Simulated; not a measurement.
# How the conductance of ZrN/ZnO/ZrN changes with thickness, part 3 of 6

How fast does the current through ZrN/ZnO/ZrN fall with each added layer? Both electrodes are ZrN rock salt(111); the barrier is ZnO wurtzite(0001) (whole bilayers). In the first transport cell, after relaxation, the nearest pair of electrode and barrier is Zr–O at 2.08 Å, along the normal, at the lower face and Zr–Zn at 2.98 Å, at a slant, at the upper one. All share a net of side 3.29 Å, which strains the lower electrode by +1.1 % and the barrier by +0.0 %, against typed lattice constants near PBE's. The first steps treat the bulk electrodes alone.

PBE DFT, plane waves, PAW files (the session's first sound run).

So far. Step 3 (Relaxing the interfaces): The largest force component on a free atom ends at 0.022 eV/Å. The work functions of the outer faces are 5.53 and 5.43 eV.

## (4) T(E) of the junction

This step: PBE DFT, plane waves, PAW files; ballistic transmission by layer matching between semi-infinite leads.

System of this step: ZrN/ZnO/ZrN. The cell holds 38 atoms: 16 Zr, 14 N, 4 O and 4 Zn. Its edges and angles: a = 3.290 Å, b = 3.290 Å, c = 63.501 Å, α = 90.0°, β = 90.0°, γ = 120.0°. Regions: left electrode, 15 atoms (8 Zr and 7 N); barrier, 8 atoms (4 O and 4 Zn); right electrode, 15 atoms (8 Zr and 7 N). Vacuum lies along c.

The relaxed core is set between ideal electrode layers (this cell holds 8 atomic planes between the electrodes; where that differs from the relaxed slab, whole periods were copied in or cut out without a new relaxation), which the solver continues as semi-infinite leads. A wide energy window on a coarse mesh (12×12) shows where the Fermi level lies against the barrier's bands; the projected density of states shows how far the metals' states reach in.

input.yaml reads:

```yaml
crystal:
  lattice:
    - [3.29, 0.0, 0.0]
    - [-1.645, 2.8492235785, 0.0]
    - [0.0, 0.0, 63.501116907]
  atoms:
    - { symbol: Zr, position: [0.33333333, 0.66666667, 0.1102342816] }
    - { symbol: "N", position: [0.66666667, 0.33333333, 0.1309110081] }
    - { symbol: Zr, position: [0.0, 0.0, 0.1515877346] }
    - { symbol: "N", position: [0.33333333, 0.66666667, 0.1722644611] }
    - { symbol: Zr, position: [0.66666667, 0.33333333, 0.1929411876] }
    - { symbol: "N", position: [0.0, 0.0, 0.2136179142] }
    - { symbol: Zr, position: [0.33333333, 0.66666667, 0.2342946407] }
    - { symbol: "N", position: [0.66666667, 0.33333333, 0.2549713672] }
    - { symbol: Zr, position: [0.0, 0.0, 0.2756480937] }
    - { symbol: "N", position: [0.33333333, 0.66666667, 0.2963248202] }
    - { symbol: Zr, position: [0.66666667, 0.33333333, 0.3170015468] }
    - { symbol: "N", position: [0.0, 0.0, 0.3376782733] }
    - { symbol: Zr, position: [0.33333333, 0.66666667, 0.3583549998] }
    - { symbol: "N", position: [0.66666667, 0.33333333, 0.3790317263] }
    - { symbol: Zr, position: [0.0, 0.0, 0.3966103954] }
    - { symbol: O, position: [0.0, 0.0, 0.429358026] }
    - { symbol: Zn, position: [0.33333333, 0.66666667, 0.4402014001] }
    - { symbol: O, position: [0.33333333, 0.66666667, 0.4709120413] }
    - { symbol: Zn, position: [0.0, 0.0, 0.4821368162] }
    - { symbol: O, position: [0.0, 0.0, 0.5130476911] }
    - { symbol: Zn, position: [0.33333333, 0.66666667, 0.5240389526] }
    - { symbol: O, position: [0.33333333, 0.66666667, 0.5549876704] }
    - { symbol: Zn, position: [0.0, 0.0, 0.5673838118] }
    - { symbol: Zr, position: [0.33333333, 0.66666667, 0.6034767634] }
    - { symbol: "N", position: [0.66666667, 0.33333333, 0.6209682737] }
    - { symbol: Zr, position: [0.0, 0.0, 0.6416450002] }
    - { symbol: "N", position: [0.33333333, 0.66666667, 0.6623217267] }
    - { symbol: Zr, position: [0.66666667, 0.33333333, 0.6829984532] }
    - { symbol: "N", position: [0.0, 0.0, 0.7036751798] }
    - { symbol: Zr, position: [0.33333333, 0.66666667, 0.7243519063] }
    - { symbol: "N", position: [0.66666667, 0.33333333, 0.7450286328] }
    - { symbol: Zr, position: [0.0, 0.0, 0.7657053593] }
    - { symbol: "N", position: [0.33333333, 0.66666667, 0.7863820858] }
    - { symbol: Zr, position: [0.66666667, 0.33333333, 0.8070588124] }
    - { symbol: "N", position: [0.0, 0.0, 0.8277355389] }
    - { symbol: Zr, position: [0.33333333, 0.66666667, 0.8484122654] }
    - { symbol: "N", position: [0.66666667, 0.33333333, 0.8690889919] }
    - { symbol: Zr, position: [0.0, 0.0, 0.8897657184] }
kpoints:
  mp_grid: { grid: [12, 12, 1] }
scf:
  occupations: { method: fermi_dirac, width: 0.1 }
  max_iter: 150
hamiltonian:
  xc: pbe
output:
  transmission:
    kmesh: [12, 12]
    e_range: [-2, 3]
    de: 0.1
    leads: [[6, 8], [30, 32]]
  dos: { projected: true, e_range: [-6, 5], de: 0.05 }
  write_potential: true
  write_density: true
  volumetric_format: npy
  elf: true
```

On the command line:

```
$ dft run input.yaml --threads 4 --pin off --max-ram 12288MiB --backend cpu --events-out ev --progress --plain --runs-dir out
```

Numbers of over 12 decimals in the logs are rounded to 6 here.

The program printed:

```text
[...]
Crystal: 38 atoms, lattice volume = 595.256 Å³
Basis set: ecut = 420 eV, 11841 PW (Γ)
Bands: 205, of which v1, the nominal top of the filled ones, is band 167 counted from 1 (166 counted from 0)
Symmetry: 6 space group operations
[...]
k-points: 19 of 144 (time reversal used)
[...]
SCF iter   1: F=—  HF=-87911.605986 eV  |F-HF|=—  |Δ(HF+E_count)|=         —  Δρ=9.95e-3  dr2=1.06e2  ethr=1.77e-3  ⟨swp⟩=7.7  Hψ=17889  notcnv=0  defer=9
[...]
SCF iter  10: F=-87911.187119 eV  HF=-87911.187119 eV  |F-HF|=4.42e-8  |Δ(HF+E_count)|=   8.78e-8  Δρ=2.90e-6  dr2=6.62e-8  ethr=2.99e-11  ⟨swp⟩=14.1  Hψ=13309  notcnv=0
SCF 1 converged in 10 iterations: F = -87911.187119 eV  dr2 = 6.62e-8
[...]
transmission: 109 of 1083 steps passed
transmission: 219 of 1083 steps passed
[...]
transmission: 1083 of 1083 steps passed
WARN: The output density's exchange-correlation potential varies sharply where the density is thin. Do not read a vacuum level from v_tot or v_xc, or from such a field of the output density. On a cell that repeats whose density bears no net charge and no dipole along the vacuum's axis use v_es (v_loc + v_h of the components); under efield.dipole_correction with no amplitude use v_es + v_field, which holds any externa [...]
SCF converged after 10 iterations
Free energy (F): -87911.187119 eV
[...]
Internal energy: -87910.719085 eV  (E = F + TS)
E sigma→0 (E₀):  -87910.953102 eV
Entropy (-TS):   -0.468034 eV (-12.317 meV/atom)
Fermi energy:    11.774852 eV
[...]
--- Band table (eV; the first three rows and the last of 19) ---
  k-point 0: bands = [... 163 lower, 11.3584, 11.5992, 11.5992, 11.6157, 11.6247, 11.6247, 11.6320, 11.7277, ... 34 higher]
  k-point 1: bands = [... 163 lower, 11.3235, 11.5159, 11.5384, 11.6129, 11.6376, 11.7597, 11.7908, 11.8070, ... 34 higher]
  k-point 2: bands = [... 163 lower, 11.1500, 11.2669, 11.4133, 11.7905, 11.8658, 11.9776, 12.0052, 12.0961, ... 34 higher]
  k-point 18: bands = [... 163 lower, 11.9009, 12.1927, 12.2359, 12.3127, 12.3252, 12.4009, 12.4121, 12.5023, ... 34 higher]
--- Transmission ---
  basis      : 85 plane waves across, 57 finite elements along
  points     : 19, standing for a mesh of 12 x 12
  energies   : 51 from -2.000000 to 3.000000 eV about the Fermi level, 0.100000 eV apart; the leads are filled to 0.000000 eV, and channels, transmission and decay are at 0.000000 eV
  crystal 0  : Zr1N1, at the sites [6, 8], period 2.6260 Å, over 18.38 Å; its Hamiltonian steps by up to 32.2 meV: too much for a lead, lay more layers or, if its atoms are ordered, name the step of that order
    offset         : up to 0.0000 Å between an atom of the period and one for which it stands
    channels       : 1.375000e0 a spin
    conductance    : none, the energies end too early or step too widely for 300 K: set another output.transmission.e_range or a lower de, or, where they end at an eighth of basis.ecutwfc, a higher one
    slowest decay  : 0.2749 /Å at (0.3333, 0.3333)
[...]
channels       : 1.375000e0 a spin
[...]
slowest decay  : 0.2773 /Å at (0.3333, 0.3333)
  junction   : crystal 0 to crystal 1, 17.36 to 45.85 Å
    transmission   : 1.771716e-2 a spin
[...]
```

Elapsed: 4.6 min, on 4 threads of Arm Neoverse V1, shared host; peak memory 4.1 GiB.

The column dr2 measures how far the density is from self-consistency, as an energy; F and HF (Harris–Foulkes) agree once it is small.

Numbers from this step:

- free energy: -87911.1871 eV
- Fermi energy: 11.77 eV
- level to which the leads are filled: 0 eV from the Fermi level
- transmission at the Fermi level (a spin, zone mean): 0.01772
- channels of the lower lead: 1.375
- channels of the upper lead: 1.375
- potential step in the lower lead: 32.2 meV
- potential step in the upper lead: 38.3 meV

One spin. Transmission, zone mean against energy, zero at the Fermi level:

energy (eV), transmission, zone mean and a bar:
```
    -2.00      0.000 
    -1.90      0.000 
    -1.70      0.000 
    -1.60      0.000 
    -1.50      0.000 
    -1.30      0.000 
    -1.20      0.000 
    -1.10      0.000 
    -0.90      0.000 
    -0.80      0.000 
    -0.60      0.001 
    -0.50      0.000 
    -0.40      0.001 
    -0.20      0.002 
    -0.10      0.004 #
     0.00      0.018 ###
     0.20      0.034 #####
     0.30      0.028 ####
     0.40      0.024 ###
     0.60      0.064 #########
     0.70      0.058 ########
     0.80      0.045 #######
     1.00      0.037 #####
     1.10      0.069 ##########
     1.20      0.054 ########
     1.40      0.077 ###########
     1.50      0.080 ############
     1.60      0.086 #############
     1.80      0.160 #######################
     1.90      0.179 ##########################
     2.10      0.120 #################
     2.20      0.125 ##################
     2.30      0.159 #######################
     2.50      0.162 #######################
     2.60      0.187 ###########################
     2.70      0.164 ########################
     2.90      0.162 ########################
     3.00      0.206 ##############################
```

One spin. Table of open channels, zone mean by energy, zero at the Fermi level:

```csv
energy (eV),lower lead,upper lead
-2.00,0.396,0.396
-1.80,0.396,0.396
-1.50,0.646,0.646
-1.30,0.729,0.729
-1.00,0.812,0.812
-0.80,0.938,0.896
-0.60,1.10,1.10
-0.30,1.33,1.24
-0.10,1.29,1.29
0.00,1.38,1.38
0.10,1.38,1.38
0.40,1.5,1.5
0.60,1.71,1.71
0.90,1.75,1.75
1.10,1.71,1.79
1.30,1.96,1.96
1.60,1.81,1.81
1.80,1.89,1.89
2.00,2.14,2.14
2.30,2.39,2.39
2.50,2.72,2.72
2.80,3.31,3.35
3.00,3.39,3.40
```

Transmission over k1 and k2. At 0.0000 eV from the Fermi level; zeros and values more than six decades under the largest are shown at that floor.

log10 of the mean of each cell; the least values stand at a floor. Values, 12 rows by 12 columns:
```
-6.3 -6.3 -5.2 -4.0 -4.0 -5.2 -6.3 -6.3 -5.2 -4.6 -4.6 -5.2
-4.4 -5.2 -4.7 -3.8 -4.1 -3.8 -4.7 -5.2 -4.4 -4.6 -6.4 -4.6
-3.7 -4.0 -3.8 -3.4 -3.8 -3.8 -3.4 -3.8 -4.0 -3.7 -4.6 -4.6
-4.4 -4.0 -4.1 -3.8 -2.2 -2.1 -2.2 -3.8 -4.1 -4.0 -4.4 -5.2
-6.3 -5.2 -3.8 -3.8 -2.1 -0.5 -0.5 -2.1 -3.8 -3.8 -5.2 -6.3
-6.4 -6.3 -4.7 -3.4 -2.2 -0.5 -0.4 -0.5 -2.2 -3.4 -4.7 -6.3
-6.3 -6.3 -5.2 -3.8 -3.8 -2.1 -0.5 -0.5 -2.1 -3.8 -3.8 -5.2
-4.4 -5.2 -4.4 -4.0 -4.1 -3.8 -2.2 -2.1 -2.2 -3.8 -4.1 -4.0
-3.7 -4.6 -4.6 -3.7 -4.0 -3.8 -3.4 -3.8 -3.8 -3.4 -3.8 -4.0
-4.4 -4.6 -6.4 -4.6 -4.4 -5.2 -4.7 -3.8 -4.1 -3.8 -4.7 -5.2
-6.3 -5.2 -4.6 -4.6 -5.2 -6.3 -6.3 -5.2 -4.0 -4.0 -5.2 -6.3
-6.4 -6.3 -4.4 -3.7 -4.4 -6.3 -6.4 -6.3 -4.4 -3.7 -4.4 -6.3
```
Columns: k1 (b1) from -0.5 to 0.417; rows upwards: k2 (b2) from -0.5 to 0.417.

Open channels of the lower lead over k1 and k2. At 0.0000 eV from the Fermi level.

Values, 12 rows by 12 columns:
```
1.00 1.00 1.00 2.00 2.00 1.00 1.00 1.00 1.00 1.00 1.00 1.00
1.00 1.00 1.00 1.00 2.00 1.00 1.00 1.00 1.00 1.00 0.00 1.00
2.00 2.00 1.00 1.00 2.00 2.00 1.00 1.00 2.00 2.00 1.00 1.00
1.00 2.00 2.00 2.00 1.00 2.00 1.00 2.00 2.00 2.00 1.00 1.00
1.00 1.00 1.00 2.00 2.00 3.00 3.00 2.00 2.00 1.00 1.00 1.00
1.00 1.00 1.00 1.00 1.00 3.00 3.00 3.00 1.00 1.00 1.00 1.00
1.00 1.00 1.00 1.00 2.00 2.00 3.00 3.00 2.00 2.00 1.00 1.00
1.00 1.00 1.00 2.00 2.00 2.00 1.00 2.00 1.00 2.00 2.00 2.00
2.00 1.00 1.00 2.00 2.00 1.00 1.00 2.00 2.00 1.00 1.00 2.00
1.00 1.00 0.00 1.00 1.00 1.00 1.00 1.00 2.00 1.00 1.00 1.00
1.00 1.00 1.00 1.00 1.00 1.00 1.00 1.00 2.00 2.00 1.00 1.00
1.00 1.00 1.00 2.00 1.00 1.00 1.00 1.00 1.00 2.00 1.00 1.00
```
Columns: k1 (b1) from -0.5 to 0.417; rows upwards: k2 (b2) from -0.5 to 0.417.

Projected DOS an atom over height of the atomic layer and energy from the Fermi level. Layers: Zr N Zr N Zr N Zr N Zr N Zr N Zr N Zr O Zn O Zn O Zn O Zn Zr N Zr N Zr N Zr N Zr N Zr N Zr N Zr; projections on atoms miss part of the total, and the computed bands can run out at the top of the range; a column is the mean of 3 neighbouring layers, the last of those left over.

Ten even steps from '0' (0.01 states/eV) to '9' (3.26 states/eV), each cell a mean:
```
3121200112132
2121200112122
2111200101112
2111100101112
1010100101011
1111100001111
2010200001003
1010100001002
2000000100002
1000100200001
0000100000000
0000000100000
0000001100000
0000012100000
0000013100000
0000022100100
1212031111111
2222121121222
4545221254534
3534322244444
2222422142322
1111219911111
```
Columns: height of the atomic layer (Å) from 8.31 to 55.8 (not evenly spaced); rows upwards: energy from the Fermi level (eV) from -6 to 2.65.

Electrostatic potential energy in the ca plane at fractional y = 0.000, with atoms of Zr and N and O and Zn within 0.2 Å of it. With pseudopotentials it is smooth inside the atoms' cores, unlike the true potential.

Ten even steps from '0' (-43 eV) to '9' (15 eV), each cell a mean:
```
98522368412799998422379999998620005899999500
99754589867999999754689999999852147899989866
99988899999999999988999988889887678998888899
99999999999889999999999877789998899998767899
99999999998889999999999876788999999988767899
99999999999899999999999887789988889998777899
99866799989999999866799988899864468999888888
98633479634899998533479999998730016899999732
98421268301699998411369999998610004899999400
```
Columns run along c (16.0 Å, from fractional 0.46 to 0.71 of the cell; values clipped at the 3rd and 97th percentile), rows up along a (3.3 Å). Atoms in or near the plane, at fractional coordinates: Zn at (0.48, 0.00), O at (0.51, 0.00), Zn at (0.57, 0.00), Zr at (0.64, 0.00), N at (0.70, 0.00).

ELF in the ca plane at fractional y = 0.000, with atoms of Zr and N and O and Zn within 0.2 Å of it. It is the smooth field of the valence electrons, not physical close to the nuclei.

Ten even steps from '0' (0.00) to '9' (0.79), each cell a mean:
```
01399798300110001378643226957941222599589632
11279985100111112464222223799622211269997311
11135531111332123432111342243235311124752111
10001111112565212212332465311367413321221332
10001112112675311112332476312477423421212442
11113221112453212321222454221256412213431221
11258863101221123553212332476323311137985211
01389997200111002476433215989831211489899521
00397498300110001379754327925951122698169732
```
Columns run along c (16.0 Å, from fractional 0.49 to 0.74 of the cell), rows up along a (3.3 Å). Atoms in or near the plane, at fractional coordinates: O at (0.51, 0.00), Zn at (0.57, 0.00), Zr at (0.64, 0.00), N at (0.70, 0.00).

Valence density in the ca plane at fractional y = 0.000, with atoms of Zr and N and O and Zn within 0.2 Å of it. It is the smooth field of the valence electrons, not physical close to the nuclei.

Ten steps, logarithmic in the rise over the least value, from '0' (0 e/Å³) to '9' (30 e/Å³), each cell a mean:
```
84235652000025883110000013555420000124543100
32123431000012432100000012344310000112332100
10001111000011110000111111122111111111111111
00000011000111000001122111100111112211001121
00000011000111000001222211100111112210001221
00000111000011100001111111111111111111111111
21012221000011221000111111233211000112221110
63124542000014663100000012455410000123442100
95246652000026994110000013555520000124553100
```
Columns run along c (16.0 Å, from fractional 0.49 to 0.74 of the cell), rows up along a (3.3 Å). Atoms in or near the plane, at fractional coordinates: O at (0.51, 0.00), Zn at (0.57, 0.00), Zr at (0.64, 0.00), N at (0.70, 0.00).

At the Fermi level the transmission is 0.018, as a zone mean for one spin on this coarse mesh. At the Fermi level the layers of this cell's barrier hold from 0.012 to 0.15 states an eV and atom. In the worse lead the potential repeats within 38 meV, which the program flags as too much for a lead, so G carries that doubt.

(Continued in part 4 of 6.)

[Logs are printed without paths, hosts, clocks, repeated set-up lines and the standing remarks that a program may print on its own settings, such as how far it seeks lower states.]

[Hosts, paths, dates, database ids (printed as entryN), source tags and the programs' standing remarks are cut or masked in the printed files.]
